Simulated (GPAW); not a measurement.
# Screening of a field by 1T-SiSe2 monolayer, part 2 of 2

How does 1T-SiSe2 monolayer screen a perpendicular field?

GPAW 26.7.0; GPAW, PAW setups; layer in a repeated cell with vacuum, relaxation of atoms and in-plane cell (the session's first sound run).

So far, dipole along the normal (e·Å): step 2 (relaxation) 5.7e-4; step 3 (the slab's potential) 9.5e-6; step 4 (field on) -0.0601; step 5 (In a field) -0.0301.

## Step 8: In a field

Level of this step: GPAW, PAW setups; slab in vacuum (GPAW).

Contents of run.py:

```python
import json
import numpy as np
from ase import Atoms
from gpaw import GPAW, PW
from gpaw.external import ConstantElectricField

slab = Atoms(
    ['Se', 'Si', 'Se'],
    positions=[
        [1.75537, 1.01346, 8.00000],
        [-0.00000, -0.00000, 9.43834],
        [-0.00000, 2.02693, 10.87669]],
    cell=[[3.51074, 0.0, 0.0], [-1.75537, 3.04039, 0.0], [0.0, 0.0, 18.8767]],
    pbc=[True, True, False])

slab.calc = GPAW(mode=PW(400), xc='PBE', kpts={'size': (9, 9, 1), 'gamma': True},
                 occupations={'name': 'fermi-dirac', 'width': 0.05}, nbands='200%',
                 convergence={'density': 1e-05}, maxiter=200,
                 poissonsolver={'dipolelayer': 'xy'},
                 external=ConstantElectricField(0.1, [0, 0, 1]),
                 symmetry={'tolerance': 1e-3}, txt='slab.txt')
result = {}
energy = slab.get_potential_energy()
fermi = slab.calc.get_fermi_level()
v = slab.calc.get_electrostatic_potential().mean((0, 1)) - fermi
n = slab.calc.get_pseudo_density().mean((0, 1))
L = slab.cell[2, 2]
z = np.arange(len(v)) * L / len(v)
low, high = slab.positions[:, 2].min(), slab.positions[:, 2].max()
below, above = np.interp([low - 5.8, high + 5.8], z, v)
slopes = [np.interp(x, z, np.gradient(v, z)) for x in (low - 5.8, high + 5.8)]
eps = np.array([[slab.calc.get_eigenvalues(k, s) for k in range(len(slab.calc.get_ibz_k_points()))]
                for s in range(slab.calc.get_number_of_spins())]) - fermi
top, bottom = eps[eps < 0].max(), eps[eps > 0].min()
dipole = slab.get_dipole_moment()[2]
print(f'energy {energy:.4f} eV, Fermi level {fermi:.4f} eV, dipole {dipole:.5f} e A')
print(f'potential 5.8 A off the faces, from the Fermi level: lower {below:.4f} eV, upper {above:.4f} eV')
print(f'slope of the potential there: lower {slopes[0]:.5f}, upper {slopes[1]:.5f} eV/A')
print(f'nearest levels on the mesh: {top:.4f} and {bottom:.4f} eV')
print('magnetic moment', round(slab.get_magnetic_moment(), 3))
result.update(energy=energy, fermi=fermi, dipole=dipole, below=below, above=above, slopes=slopes, edges=[top, bottom],
              z=z.tolist(), v=v.tolist(), n=n.tolist(), positions=slab.positions.tolist(),
              forces=slab.get_forces(apply_constraint=False).tolist(), moments=slab.get_magnetic_moments().tolist())
json.dump(result, open('result.json', 'w'))
```

The run is started by

```console
> OMP_NUM_THREADS=1 OPENBLAS_NUM_THREADS=1 python run.py
```

The log of the run:

```text
energy -13.3476 eV, Fermi level -1.7598 eV, dipole 0.03005 e A
potential 5.8 A off the faces, from the Fermi level: lower 5.6430 eV, upper 5.1333 eV
slope of the potential there: lower -0.00004, upper 0.00001 eV/A
nearest levels on the mesh: -0.2866 and 0.2797 eV
magnetic moment 0.0
```

Wall time 50 s (1 thread of Intel Xeon Platinum 8488C (Sapphire Rapids), shared host); peak memory 0.24 GiB.

The electrostatic potential energy of an electron (without an applied field's), less the Fermi level, planar mean by z:

```csv
z (Å),"electrostatic potential energy of an electron (without an applied field's), less the Fermi level, planar mean (eV)"
0,5.39
1,5.64
2,5.64
3,5.64
4,5.64
5,5.64
6,5.51
7,3.08
8,-17.5
9,-7.01
10,-5.89
11,-16.3
12,3.40
13,5.05
14,5.13
15,5.13
16,5.13
17,5.13
18,5.13
```

The dipole is now 0.0301 e Å, against 9.5e-6 in the run without a field.

## Step 9: In a field

Edit run.py of step 8 so:

```diff
@@ -19,3 +19,3 @@
                  poissonsolver={'dipolelayer': 'xy'},
-                 external=ConstantElectricField(0.1, [0, 0, 1]),
+                 external=ConstantElectricField(0.2, [0, 0, 1]),
                  symmetry={'tolerance': 1e-3}, txt='slab.txt')
```

The log of the run:

```text
energy -13.3521 eV, Fermi level -1.7612 eV, dipole 0.06012 e A
potential 5.8 A off the faces, from the Fermi level: lower 5.8999 eV, upper 4.8804 eV
slope of the potential there: lower -0.00005, upper -0.00000 eV/A
nearest levels on the mesh: -0.2865 and 0.2796 eV
magnetic moment 0.0
```

The job ended after 44 s (1 thread; peak memory 0.24 GiB).

Table of electrostatic potential energy of an electron (without an applied field's), less the Fermi level, planar mean by z:

```csv
z (Å),"electrostatic potential energy of an electron (without an applied field's), less the Fermi level, planar mean (eV)"
0.0,5.39
0.5,5.90
1.0,5.90
1.5,5.90
2.0,5.90
2.5,5.90
3.0,5.90
3.5,5.90
4.0,5.90
4.5,5.90
5.0,5.89
5.5,5.87
6.0,5.76
6.5,5.30
7.0,3.30
7.5,-4.57
8.0,-17.3
8.5,-7.41
9.0,-6.98
9.5,-11.6
10.0,-5.94
10.5,-10.5
11.0,-16.5
11.5,-2.43
12.0,3.18
12.5,4.51
13.0,4.80
13.5,4.86
14.0,4.88
14.5,4.88
15.0,4.88
15.5,4.88
16.0,4.88
16.5,4.88
17.0,4.88
17.5,4.88
18.0,4.88
18.5,4.92
```

The dipole is now 0.0601 e Å, against 9.5e-6 in the run without a field.

## Step 10: In a field

Edit run.py of step 9 so:

```diff
@@ -19,3 +19,3 @@
                  poissonsolver={'dipolelayer': 'xy'},
-                 external=ConstantElectricField(0.2, [0, 0, 1]),
+                 external=ConstantElectricField(0.3, [0, 0, 1]),
                  symmetry={'tolerance': 1e-3}, txt='slab.txt')
```

The log of the run:

```text
energy -13.3597 eV, Fermi level -1.7635 eV, dipole 0.09021 e A
potential 5.8 A off the faces, from the Fermi level: lower 6.1585 eV, upper 4.6288 eV
slope of the potential there: lower -0.00007, upper -0.00002 eV/A
nearest levels on the mesh: -0.2864 and 0.2795 eV
magnetic moment 0.0
```

The job ended after 46 s (1 thread; peak memory 0.23 GiB).

Electrostatic potential energy of an electron (without an applied field's), less the Fermi level, planar mean against z:

z (Å), electrostatic potential energy of an electron (without an applied field's), less the Fermi level, planar mean (eV) and a bar from the least value:
```
        0        5.4 #############################
        1        6.2 ##############################
        2        6.2 ##############################
        3        6.2 ##############################
        4        6.2 ##############################
        5        6.1 ##############################
        6        6.0 ##############################
        7        3.5 ###########################
        8      -17.2 
        9       -6.9 #############
       10       -6.0 ##############
       11      -16.6 #
       12        3.0 ##########################
       13        4.6 ############################
       14        4.6 ############################
       15        4.6 ############################
       16        4.6 ############################
       17        4.6 ############################
       18        4.6 ############################
```

The dipole is now 0.0902 e Å, against 9.5e-6 in the run without a field.

## Step 11: The series

The members are put on one axis.

This step: induced dipole against applied field (GPAW 26.7.0).

The dipole along the normal by field:

| field (V/Å) | dipole along the normal (e·Å) |
| --- | --- |
| -0.200 | -0.0601 |
| -0.100 | -0.0301 |
| -0.050 | -0.0150 |
| 0.000 | 9.5e-6 |
| 0.050 | 0.0150 |
| 0.100 | 0.0301 |
| 0.200 | 0.0601 |
| 0.300 | 0.0902 |

## Step 12: A changed run

One more run, with changed settings.

This step: GPAW, PAW setups; slab in vacuum (GPAW 26.7.0).

Edit run.py of step 10 so:

```diff
@@ -4,3 +4,2 @@
 from gpaw import GPAW, PW
-from gpaw.external import ConstantElectricField
 
@@ -17,5 +16,4 @@
                  occupations={'name': 'fermi-dirac', 'width': 0.05}, nbands='200%',
-                 convergence={'density': 1e-05}, maxiter=200,
+                 convergence={'density': 1e-05}, maxiter=75,
                  poissonsolver={'dipolelayer': 'xy'},
-                 external=ConstantElectricField(0.3, [0, 0, 1]),
                  symmetry={'tolerance': 1e-3}, txt='slab.txt')
@@ -29,4 +27,4 @@
 low, high = slab.positions[:, 2].min(), slab.positions[:, 2].max()
-below, above = np.interp([low - 5.8, high + 5.8], z, v)
-slopes = [np.interp(x, z, np.gradient(v, z)) for x in (low - 5.8, high + 5.8)]
+below, above = np.interp([low - 1.0, high + 1.0], z, v)
+slopes = [np.interp(x, z, np.gradient(v, z)) for x in (low - 1.0, high + 1.0)]
 eps = np.array([[slab.calc.get_eigenvalues(k, s) for k in range(len(slab.calc.get_ibz_k_points()))]
@@ -36,3 +34,3 @@
 print(f'energy {energy:.4f} eV, Fermi level {fermi:.4f} eV, dipole {dipole:.5f} e A')
-print(f'potential 5.8 A off the faces, from the Fermi level: lower {below:.4f} eV, upper {above:.4f} eV')
+print(f'potential 1.0 A off the faces, from the Fermi level: lower {below:.4f} eV, upper {above:.4f} eV')
 print(f'slope of the potential there: lower {slopes[0]:.5f}, upper {slopes[1]:.5f} eV/A')
```

The log of the run:

```text
energy -13.3461 eV, Fermi level -1.7594 eV, dipole 0.00001 e A
potential 1.0 A off the faces, from the Fermi level: lower 2.8593 eV, upper 2.8612 eV
slope of the potential there: lower -7.52763, upper 7.52783 eV/A
nearest levels on the mesh: -0.2866 and 0.2797 eV
magnetic moment 0.0
```

Elapsed: 18 s, on 1 thread; peak memory 0.18 GiB.

The run finished. A setting was moved off its sound value on purpose, so it serves as a test and not as the result.

The fault put into the input: the potential probed 1 A off the face (probe = 1.0).

## Step 13: Summary of results

| Property | Result |
| --- | --- |
| work function, both faces (Fermi level placed in the gap by the smearing) | 5.39 eV |
| ionisation energy from the upper face (highest filled level on the mesh) | 5.68 eV |
| electron affinity from the upper face (lowest empty Kohn-Sham level on the mesh) | 5.11 eV |
| dipole along the normal | 9.5e-6 e Å, near the numerical noise |
| induced dipole per field | 0.301 e Å per V/Å |
| out-of-plane polarisability per area, α/(ε0 A) | 5.10 Å |

The field induces 0.301 e Å per V/Å, a polarisable thickness α/(ε0 A) of 5.10 Å beside 2.88 Å between the outermost nuclei. A perfect conductor would give the distance between its two image planes; a dielectric of thickness t gives t(1 - 1/ε). The levels nearest the Fermi level on the mesh lie 0.566 eV apart, so the slab is gapped there: the smearing puts the Fermi level inside the gap, and from either face the ionisation energy is the work function plus 0.29 eV. Both are Kohn-Sham levels on the mesh, and semilocal gaps are too small, so the affinity tends to come out too large and the ionisation energy too small. The induced dipole is linear in the field over this range. The layer's cell and atoms come from the relaxation; spin-orbit coupling and temperature are left out.

[Logs are printed without paths, hosts, clocks, repeated set-up lines and the standing remarks that a program may print on its own settings, such as how far it seeks lower states.]

[Hosts, paths, dates, database ids (printed as entryN), source tags and the programs' standing remarks are cut or masked in the printed files.]
